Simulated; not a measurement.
## Changed inputs in constrained RPA: BaOsO3 (cubic perovskite) (Pm-3m)

Aim: hold the target of a cRPA run on BaOsO3 (cubic perovskite) (Pm-3m) and move one thing at a time.

Calculated with an electronic-structure code; constrained RPA on LDA, plane waves, PAW.

The structure was built from a prototype and need not be the compound's stable phase.

## 1. Set-up

It takes space group Pm-3m (No. 221, cubic). The conventional cell has a = 3.952 Å, b = 3.952 Å, c = 3.952 Å, α = 90.00°, β = 90.00°, γ = 90.00°. Ba has 12 O at 2.79 Å nearest. Nearest to Os lie 6 O at 1.98 Å. O has 2 Os at 1.98 Å and 4 Ba at 2.79 Å nearest. Farther neighbours and most contacts between anions are not listed.

The structure was relaxed with LDA. The structure type comes from a generator and need not be one that this composition takes. The structure was generated from a model, not taken from a measurement. The runs that relaxed it are not among those shown. The program's search for lower electronic states was switched off, so nothing shows that the state found is the lowest. Spin-orbit coupling is left out unless a step names it. The default PAW set here is soft_2. Its files were made with PBE; for other functionals the partial waves and projectors stay those of PBE.

## 2. Base: Os t2g, bands v2 to c1, 6×6×6 mesh, medium accuracy

Constrained RPA screens the interaction with every transition except those inside the target bands, which a later many-body model would treat itself.

File input.yaml:

```yaml
crystal:
  lattice:
    - [0.0, -3.95168145, 0.0]
    - [0.0, 0.0, 3.95168145]
    - [-3.95168145, 0.0, 0.0]
  atoms:
    - { symbol: Ba, position: [0.0, 0.0, 0.0] }
    - { symbol: Os, position: [0.5, 0.5, 0.5] }
    - { symbol: O, position: [0.5, 0.5, 0.0] }
    - { symbol: O, position: [0.5, 0.0, 0.5] }
    - { symbol: O, position: [0.0, 0.5, 0.5] }
kpoints:
  mp_grid: { grid: [6, 6, 6] }
hamiltonian:
  xc: lda
scf:
  occupations: { method: gaussian, width: 0.08 }
  n_extra_bands: 19
  max_iter: 150
  lower_state_search: "off"
output:
  crpa:
    kmesh: [6, 6, 6]
    target_bands: [v2, c1]
    projections: [{ species: Os, l: d, shell: 5, orbitals: [dxz, dyz, dxy] }]
  local_orbitals:
    kmesh: [6, 6, 6]
    orbitals: [{ species: Os, l: d, shell: 5, orbitals: [dxz, dyz, dxy] }]
    window: { bands: [v2, c1] }
    seedname: lo
```

Started as:

```sh
$ dft run input.yaml --threads 4 --pin off --max-ram 14745MiB --backend cpu --events-out ev --progress --plain --runs-dir out
```

Numbers of over 12 decimals in the logs are rounded to 6 here.

Log:

```text
scf.n_extra_bands = 19 over 22 filled bands (N_el = 44.0): the run solves 41 bands
Engine: dft, aarch64-unknown-linux-gnu
Pseudopotentials: kind: paw
Pseudopotential: Ba, paw, valence charge 10, recommended cutoff 420 eV (normal), Ba.paw
Pseudopotential: Os, paw, valence charge 16, recommended cutoff 420 eV (normal), Os.paw
Pseudopotential: O, paw, valence charge 6, recommended cutoff 420 eV (normal), O.paw
Functional definition: SPW92
  exchange = slater_x
  correlation = pw_c
Crystal: 5 atoms, lattice volume = 61.709 Å³
Basis set: ecut = 420 eV, 1213 PW (Γ)
Bands: 41, of which v1, the nominal top of the filled ones, is band 22 counted from 1 (21 counted from 0)
Symmetry: 48 space group operations
Space group: Pm-3m (ITA 221), of the structure as read, at distance tolerance 4.0e-5 Å
k-points: 20 of 216
Non-local potential: Ba, projectors of the file, l = 0: 3, l = 1: 2, l = 2: 2, l = 3: 2
Non-local potential: Os, projectors of the file, l = 0: 3, l = 1: 2, l = 2: 2, l = 3: 1
Non-local potential: O, projectors of the file, l = 0: 2, l = 1: 2, l = 2: 1
PAW form: soft (Blöchl's): semilocal exchange-correlation on the pseudo side does not see the compensation charge
PAW frozen core: Ba, regenerated for the run's functional, and the local potential with it (the file was generated under x = pbe(κ = 0.804, μ = 0.219515), c = pbe(β = 0.066725))
PAW frozen core: Os, regenerated for the run's functional, and the local potential with it (the file was generated under x = pbe(κ = 0.804, μ = 0.219515), c = pbe(β = 0.066725))
PAW frozen core: O, regenerated for the run's functional, and the local potential with it (the file was generated under x = pbe(κ = 0.804, μ = 0.219515), c = pbe(β = 0.066725))
PAW one-centre angular grid: Ba, 194 points (default); XC on 64 Gauss nodes
PAW one-centre angular grid: Os, 590 points (default); XC on 64 Gauss nodes
PAW one-centre angular grid: O, 110 points (default); XC on 64 Gauss nodes
Initial density: superposition of atomic densities (neutral atoms: chi_scale 0, normalization atom), corrected by the library's trained network
Initial wavefunctions: pseudopotential atomic-orbital guess
Functional: x = slater, c = lda
SCF iter   1: F=—  HF=-18565.524657 eV  |F-HF|=—  |Δ(HF+E_count)|=         —  Δρ=1.58e-2  dr2=1.31e-1  ethr=1.77e-3  ⟨swp⟩=6.0  Hψ=3924  notcnv=0  defer=196
preconditioner: auto → Kerker (q_TF=auto, 2.579 Å⁻¹)  [metal: Δε(μ)=0.021 eV  Ē_g=17.342 eV  σ=0.080 eV  W_gap=0.14  n_scr=18 (ndim 8)  ℏωp=28.4 eV  f_vac=0.000  D(μ)=5.46/eV (n_scr^D=80)]
SCF iter   2: F=—  HF=-18565.498762 eV  |F-HF|=—  |Δ(HF+E_count)|=   2.59e-2  Δρ=7.95e-3  dr2=3.86e-2  ethr=2.97e-4  ⟨swp⟩=1.6  Hψ=1054  notcnv=0  defer=239
[...]
SCF 1 converged in 7 iterations: F = -18565.488573 eV  dr2 = 5.09e-9
[...]
NSCF: frozen V_eff on 23 k-points
NSCF: frozen V_eff on 20 k-points
[...]
cRPA screening: q 1/216
cRPA screening: q 2/216
cRPA screening: q 8/216 (q-point 3)
cRPA screening: q 14/216 (q-point 4)
cRPA screening: q 17/216 (q-point 8)
cRPA screening: q 29/216 (q-point 9)
cRPA screening: q 53/216 (q-point 10)
cRPA screening: q 65/216 (q-point 15)
cRPA screening: q 77/216 (q-point 16)
cRPA screening: q 89/216 (q-point 22)
[...]
cRPA screening: q 190/216 (q-point 87)
cRPA screening: q 198/216 (q-point 88)
cRPA screening: q 210/216 (q-point 94)
cRPA screening: q 216/216 (q-point 130)
SCF converged after 7 iterations
Free energy (F): -18565.488573 eV
Harris-Foulkes:  -18565.488573 eV  (|F-HF|=5.09e-10)
Internal energy: -18565.471768 eV  (E = F + TS)
E sigma→0 (E₀):  -18565.480170 eV
Entropy (-TS):   -0.016805 eV (-3.361 meV/atom)
Fermi energy:    15.210423 eV
--- Per-component energies (eV) ---
  E_band       = -144.332716
  E_kinetic    = 1260.774987
  E_local      = -2578.852056  (includes V_loc(G=0)·N_el)
  E_nonlocal   = 216.053458
  E_hartree    = 1012.116813
  E_xc         = -651.084679
  E_vxc        = -701.543391  (∫ρ·V_xc dr)
  E_paw        = -14247.240777  (= ΣΔE_a)
  E_vpaw       = -365.005195  (= ΣTr[D̂ρ^β])
  E_aug_tail   = 0.007507  (compensation charges beyond the density's cutoff)
  E_ewald      = -3578.183034
  E_core_change = 0.936014  (= ΣΔE_core)
  E_smearing   = -0.016805  (= −TS)
  E_closure    = 0.000000  (closes the sum)
  Σ components = -18565.488573   (vs F -18565.488573, Δ=0.00e0)
--- Band table (eV; the first three rows and the last of 20) ---
  k-point 0: bands = [... 18 lower, 11.8684, 11.8684, 12.0508, 12.0508, 12.0508, 15.6734, 15.6734, 17.5453, ... 15 higher]
  k-point 1: bands = [... 18 lower, 11.5373, 11.5373, 12.0803, 13.2145, 13.2145, 15.6775, 16.7903, 18.0451, ... 15 higher]
  k-point 2: bands = [... 18 lower, 11.2599, 11.2599, 12.1409, 14.5671, 14.5671, 15.6836, 17.9383, 19.0941, ... 15 higher]
  k-point 19: bands = [... 18 lower, 12.1776, 12.1776, 16.2849, 16.2849, 16.2849, 19.2123, 19.2123, 19.2123, ... 15 higher]
--- cRPA (band scheme, projected local orbitals): target bands 21..23 (1-based), 3 Wannier function(s), 6×6×6 mesh, 46 bands' worth read of 51 solved, ecut_chi 136.0 eV, v(q+G=0) probe_charge, pair densities all_electron ---
  bands read: the sum over 46 bands ends inside a degenerate multiplet in 7 slots, whose members it reads at an even weight; the widest, k=129: bands 46 to 48 (counted from 1) at 1/3 each
  χ-basis size per q: N_G = 208..251
  window electrons = 4.0000, filled by tetrahedron_uncorrected; constrained ε̄⁻¹(q = 0, 0) head = 0.165267; min gauge Gram eig = 0.5700
  Kanamori averages over each shell's own Wannier functions (sites counted from 0, functions from 1):
    Site 1, 5D, 3 of 5 d orbitals (Wannier functions 1, 2, 3; wannier90's mr 2, 3, 5):
      screened: U = 2.5049 eV, U' = 1.9572 eV, J = 0.2341 eV
      screened, to within: U = 3.7e-3 eV, U' = 3.7e-3 eV, J = 3.7e-4 eV
      bare: V = 10.5381 eV, V' = 9.6559 eV, J = 0.3336 eV
  Hermiticity witness max|P − P†| over intra, direct and exchange elements: 9.77e-15 eV (screened), 6.23e-20 eV (bare)
  Reality witness max|Im| over intra, direct and exchange elements: 2.79e-19 eV (screened), 1.68e-18 eV (bare)
```

The job ended after 2.9 min (4 threads of Arm Neoverse V1, shared host; peak memory 0.79 GiB).

Reading the cycles: dr2 is the Hartree energy of the density residual (eV), the measure of convergence; HF is the Harris–Foulkes estimate of the energy, which meets the free energy F at convergence.

This step gave:

* U: 2.505 eV
* U prime (inter-orbital): 1.957 eV
* J: 0.2341 eV
* bare V: 10.54 eV
* bare J: 0.3336 eV
* stated bound on U: 0.003613 eV
* U over bare V: 0.2377
* electrons in the window: 4.000
* head of the constrained inverse dielectric matrix: 0.1653
* least eigenvalue of the projection's overlap: 0.5700
* target functions: 3
* bands in the sums: 46
* r.m.s. miss of the model bands: 0.02570 eV
* width of the target bands: 4.234 eV
* weight of the projected orbitals in the window: 0.6479

On the Os t2g shell, screening brings the on-site interaction from 10.5 eV down to U = 2.50 eV.

## 3. Changed: 4×4×4 mesh

input.yaml, the sections that differ from step 2:

```yaml
output:
  crpa:
    kmesh: [4, 4, 4]
    target_bands: [v2, c1]
    projections: [{ species: Os, l: d, shell: 5, orbitals: [dxz, dyz, dxy] }]
# crystal, kpoints, hamiltonian, scf: as in step 2
```

Log:

```text
[...]
Crystal: 5 atoms, lattice volume = 61.709 Å³
Basis set: ecut = 420 eV, 1213 PW (Γ)
Bands: 41, of which v1, the nominal top of the filled ones, is band 22 counted from 1 (21 counted from 0)
Symmetry: 48 space group operations
[...]
k-points: 20 of 216
[...]
SCF iter   1: F=—  HF=-18565.524657 eV  |F-HF|=—  |Δ(HF+E_count)|=         —  Δρ=1.58e-2  dr2=1.31e-1  ethr=1.77e-3  ⟨swp⟩=6.0  Hψ=3924  notcnv=0  defer=196
[...]
SCF iter   7: F=-18565.488573 eV  HF=-18565.488573 eV  |F-HF|=5.09e-10  |Δ(HF+E_count)|=   5.27e-8  Δρ=3.15e-6  dr2=5.09e-9  ethr=2.27e-10  ⟨swp⟩=10.9  Hψ=4248  notcnv=0
SCF 1 converged in 7 iterations: F = -18565.488573 eV  dr2 = 5.09e-9
[...]
NSCF: frozen V_eff on 10 k-points
[...]
cRPA screening: q 1/64
cRPA screening: q 2/64
cRPA screening: q 8/64 (q-point 3)
cRPA screening: q 11/64 (q-point 6)
cRPA screening: q 23/64 (q-point 7)
cRPA screening: q 35/64 (q-point 11)
cRPA screening: q 38/64 (q-point 22)
cRPA screening: q 46/64 (q-point 23)
cRPA screening: q 58/64 (q-point 27)
cRPA screening: q 64/64 (q-point 43)
SCF converged after 7 iterations
Free energy (F): -18565.488573 eV
[...]
Internal energy: -18565.471768 eV  (E = F + TS)
E sigma→0 (E₀):  -18565.480170 eV
Entropy (-TS):   -0.016805 eV (-3.361 meV/atom)
Fermi energy:    15.210423 eV
[...]
--- Band table (eV; the first three rows and the last of 20) ---
  k-point 0: bands = [... 18 lower, 11.8684, 11.8684, 12.0508, 12.0508, 12.0508, 15.6734, 15.6734, 17.5453, ... 15 higher]
  k-point 1: bands = [... 18 lower, 11.5373, 11.5373, 12.0803, 13.2145, 13.2145, 15.6775, 16.7903, 18.0451, ... 15 higher]
  k-point 2: bands = [... 18 lower, 11.2599, 11.2599, 12.1409, 14.5671, 14.5671, 15.6836, 17.9383, 19.0941, ... 15 higher]
  k-point 19: bands = [... 18 lower, 12.1776, 12.1776, 16.2849, 16.2849, 16.2849, 19.2123, 19.2123, 19.2123, ... 15 higher]
[...]
χ-basis size per q: N_G = 208..251
[...]
Site 1, 5D, 3 of 5 d orbitals (Wannier functions 1, 2, 3; wannier90's mr 2, 3, 5):
      screened: U = 2.5201 eV, U' = 1.9640 eV, J = 0.2384 eV
      screened, to within: U = 3.6e-3 eV, U' = 3.6e-3 eV, J = 3.8e-4 eV
      bare: V = 10.6904 eV, V' = 9.7990 eV, J = 0.3399 eV
[...]
```

Wall time 33 s (4 threads); peak memory 0.58 GiB.

This step gave:

* U: 2.520 eV
* U prime (inter-orbital): 1.964 eV
* J: 0.2384 eV
* bare V: 10.69 eV
* bare J: 0.3399 eV
* stated bound on U: 0.003517 eV
* U over bare V: 0.2357
* electrons in the window: 4
* head of the constrained inverse dielectric matrix: 0.1509
* least eigenvalue of the projection's overlap: 0.5700
* target functions: 3
* bands in the sums: 46
* width of the target bands: 4.234 eV
* weight of the projected orbitals in the window: 0.6479

On the Os t2g shell, screening brings the on-site interaction from 10.7 eV down to U = 2.52 eV.

## 4. Changed: 2×2×2 mesh

input.yaml, as its differences from that of step 3:

```diff
@@ -22,3 +22,3 @@
   crpa:
-    kmesh: [4, 4, 4]
+    kmesh: [2, 2, 2]
     target_bands: [v2, c1]
```

Log:

```text
[...]
Crystal: 5 atoms, lattice volume = 61.709 Å³
Basis set: ecut = 420 eV, 1213 PW (Γ)
Bands: 41, of which v1, the nominal top of the filled ones, is band 22 counted from 1 (21 counted from 0)
Symmetry: 48 space group operations
[...]
k-points: 20 of 216
[...]
k-point 19: bands = [... 18 lower, 12.1776, 12.1776, 16.2849, 16.2849, 16.2849, 19.2123, 19.2123, 19.2123, ... 15 higher]
[...]
χ-basis size per q: N_G = 208..251
[...]
Site 1, 5D, 3 of 5 d orbitals (Wannier functions 1, 2, 3; wannier90's mr 2, 3, 5):
      screened: U = 2.7892 eV, U' = 2.1581 eV, J = 0.2737 eV
      screened, to within: U = 3.7e-3 eV, U' = 3.7e-3 eV, J = 4.4e-4 eV
      bare: V = 11.7682 eV, V' = 10.8071 eV, J = 0.3906 eV
[...]
[key lines of the parts left out:]
SCF converged after 7 iterations
Free energy (F): -18565.488573 eV
Fermi energy:    15.210423 eV
```

Elapsed: 6.5 s, on 4 threads; peak memory 0.52 GiB; 22 s of CPU time.

This step gave:

```
U                                                 : 2.789 eV
U prime (inter-orbital)                           : 2.158 eV
J                                                 : 0.2737 eV
bare V                                            : 11.77 eV
bare J                                            : 0.3906 eV
stated bound on U                                 : 0.003657 eV
U over bare V                                     : 0.2370
electrons in the window                           : 4.000
head of the constrained inverse dielectric matrix : 0.1213
least eigenvalue of the projection's overlap      : 0.5700
target functions                                  : 3
bands in the sums                                 : 46
width of the target bands                         : 4.234 eV
weight of the projected orbitals in the window    : 0.6479
```

On the Os t2g shell, screening brings the on-site interaction from 11.8 eV down to U = 2.79 eV.

## 5. Changed: sums over states on smooth products

input.yaml, as its differences from that of step 4:

```diff
@@ -22,4 +22,8 @@
   crpa:
-    kmesh: [2, 2, 2]
+    kmesh: [6, 6, 6]
     target_bands: [v2, c1]
     projections: [{ species: Os, l: d, shell: 5, orbitals: [dxz, dyz, dxy] }]
+    accuracy: sum_over_states
+    pair_densities: pseudo
+    n_empty_bands: 44
+    ecut_chi: 136
```

Log:

```text
[...]
Crystal: 5 atoms, lattice volume = 61.709 Å³
Basis set: ecut = 420 eV, 1213 PW (Γ)
Bands: 41, of which v1, the nominal top of the filled ones, is band 22 counted from 1 (21 counted from 0)
Symmetry: 48 space group operations
[...]
k-points: 20 of 216
[...]
χ-basis size per q: N_G = 208..251
[...]
U and J over all bands: no bound (output.crpa.accuracy: sum_over_states); those below are of the sums over the bands read on the sphere of ecut_chi alone
[...]
Site 1, 5D, 3 of 5 d orbitals (Wannier functions 1, 2, 3; wannier90's mr 2, 3, 5):
      screened: U = 2.6088 eV, U' = 1.9674 eV, J = 0.2696 eV
      bare: V = 10.5381 eV, V' = 9.6559 eV, J = 0.3336 eV
[...]
[key lines of the parts left out:]
SCF converged after 7 iterations
Free energy (F): -18565.488573 eV
Fermi energy:    15.210423 eV
```

It took 25 s on 4 threads; peak memory 0.7 GiB.

This variant gives U = 2.61 eV against 2.50 eV. It is a finite sum over empty states with no bound on its error and stays out of the table below.

## 6. Changed: accuracy high

input.yaml, as its differences from that of step 5:

```diff
@@ -25,5 +25,2 @@
     projections: [{ species: Os, l: d, shell: 5, orbitals: [dxz, dyz, dxy] }]
-    accuracy: sum_over_states
-    pair_densities: pseudo
-    n_empty_bands: 44
-    ecut_chi: 136
+    accuracy: high
```

Log:

```text
[...]
Crystal: 5 atoms, lattice volume = 61.709 Å³
Basis set: ecut = 420 eV, 1213 PW (Γ)
Bands: 41, of which v1, the nominal top of the filled ones, is band 22 counted from 1 (21 counted from 0)
Symmetry: 48 space group operations
[...]
k-points: 20 of 216
[...]
k-point 19: bands = [... 18 lower, 12.1776, 12.1776, 16.2849, 16.2849, 16.2849, 19.2123, 19.2123, 19.2123, ... 15 higher]
[...]
χ-basis size per q: N_G = 208..251
[...]
Site 1, 5D, 3 of 5 d orbitals (Wannier functions 1, 2, 3; wannier90's mr 2, 3, 5):
      screened: U = 2.5054 eV, U' = 1.9575 eV, J = 0.2342 eV
      screened, to within: U = 4.4e-4 eV, U' = 4.4e-4 eV, J = 4.3e-5 eV
      bare: V = 10.5381 eV, V' = 9.6559 eV, J = 0.3336 eV
[...]
[key lines of the parts left out:]
SCF converged after 7 iterations
Free energy (F): -18565.488573 eV
Fermi energy:    15.210423 eV
```

It took 5.3 min on 4 threads; peak memory 0.89 GiB; 20 min of CPU time.

This step gave:

```yaml
u: 2.505 eV
u_prime_inter_orbital: 1.958 eV
j: 0.2342 eV
bare_v: 10.54 eV
bare_j: 0.3336 eV
stated_bound_on_u: 4.34e-4 eV
u_over_bare_v: 0.2377
electrons_in_the_window: 4.000
head_of_the_constrained_inverse_dielectric_matrix: 0.1653
least_eigenvalue_of_the_projection_s_overlap: 0.5700
target_functions: 3
bands_in_the_sums: 46
width_of_the_target_bands: 4.234 eV
weight_of_the_projected_orbitals_in_the_window: 0.6479
```

On the Os t2g shell, screening brings the on-site interaction from 10.5 eV down to U = 2.51 eV.

## 7. Changed: volume -6 %

The cell differs from the one that the last finished run ended in (a 3.952 → 3.871 Å, b 3.952 → 3.871 Å, c 3.952 → 3.871 Å).

input.yaml, the sections that differ from step 6:

```yaml
crystal:
  lattice:
    - [0.0, -3.8710122545, 0.0]
    - [0.0, 0.0, 3.8710122545]
    - [-3.8710122545, 0.0, 0.0]
  atoms:
    - { symbol: Ba, position: [0.0, 0.0, 0.0] }
    - { symbol: Os, position: [0.5, 0.5, 0.5] }
    - { symbol: O, position: [0.5, 0.5, 0.0] }
    - { symbol: O, position: [0.5, 0.0, 0.5] }
    - { symbol: O, position: [0.0, 0.5, 0.5] }
output:
  crpa:
    kmesh: [6, 6, 6]
    target_bands: [v2, c1]
    projections: [{ species: Os, l: d, shell: 5, orbitals: [dxz, dyz, dxy] }]
  local_orbitals:
    kmesh: [6, 6, 6]
    orbitals: [{ species: Os, l: d, shell: 5, orbitals: [dxz, dyz, dxy] }]
    window: { bands: [v2, c1] }
    seedname: lo
# kpoints, hamiltonian, scf: as in step 6
```

Log:

```text
[...]
Crystal: 5 atoms, lattice volume = 58.006 Å³
Basis set: ecut = 420 eV, 1141 PW (Γ)
Bands: 41, of which v1, the nominal top of the filled ones, is band 22 counted from 1 (21 counted from 0)
Symmetry: 48 space group operations
[...]
k-points: 20 of 216
[...]
k-point 19: bands = [... 18 lower, 13.2246, 13.2246, 17.7818, 17.7818, 17.7818, 20.5724, 20.5724, 20.5724, ... 15 higher]
[...]
χ-basis size per q: N_G = 196..228
[...]
Site 1, 5D, 3 of 5 d orbitals (Wannier functions 1, 2, 3; wannier90's mr 2, 3, 5):
      screened: U = 2.5555 eV, U' = 2.0113 eV, J = 0.2352 eV
      screened, to within: U = 3.8e-3 eV, U' = 3.8e-3 eV, J = 3.8e-4 eV
      bare: V = 10.5499 eV, V' = 9.6738 eV, J = 0.3332 eV
[...]
[key lines of the parts left out:]
SCF converged after 7 iterations
Free energy (F): -18565.314418 eV
Fermi energy:    16.572975 eV
```

Run time: 3.4 min. Hardware: 4 threads; peak memory 0.76 GiB.

This step gave:

```yaml
u: 2.556 eV
u_prime_inter_orbital: 2.011 eV
j: 0.2352 eV
bare_v: 10.55 eV
bare_j: 0.3332 eV
stated_bound_on_u: 0.003777 eV
u_over_bare_v: 0.2422
electrons_in_the_window: 4.000
head_of_the_constrained_inverse_dielectric_matrix: 0.1712
least_eigenvalue_of_the_projection_s_overlap: 0.5661
target_functions: 3
bands_in_the_sums: 46
r_m_s_miss_of_the_model_bands: 0.02789 eV
width_of_the_target_bands: 4.658 eV
weight_of_the_projected_orbitals_in_the_window: 0.6453
```

On the Os t2g shell, screening brings the on-site interaction from 10.5 eV down to U = 2.56 eV.

[end of part 1 of 2]

[Paths, hosts, dates, memory and timing lines, banners, echoed tables and standing remarks are left out of the program output.]

[Logs are printed without paths, hosts, clocks, repeated set-up lines and the standing remarks that a program may print on its own settings, such as how far it seeks lower states.]

[Runs of the session that timed out or met a known fault of the program may be left out.]

[Hosts, paths, dates, database ids (printed as entryN), source tags and the programs' standing remarks are cut or masked in the printed files.]
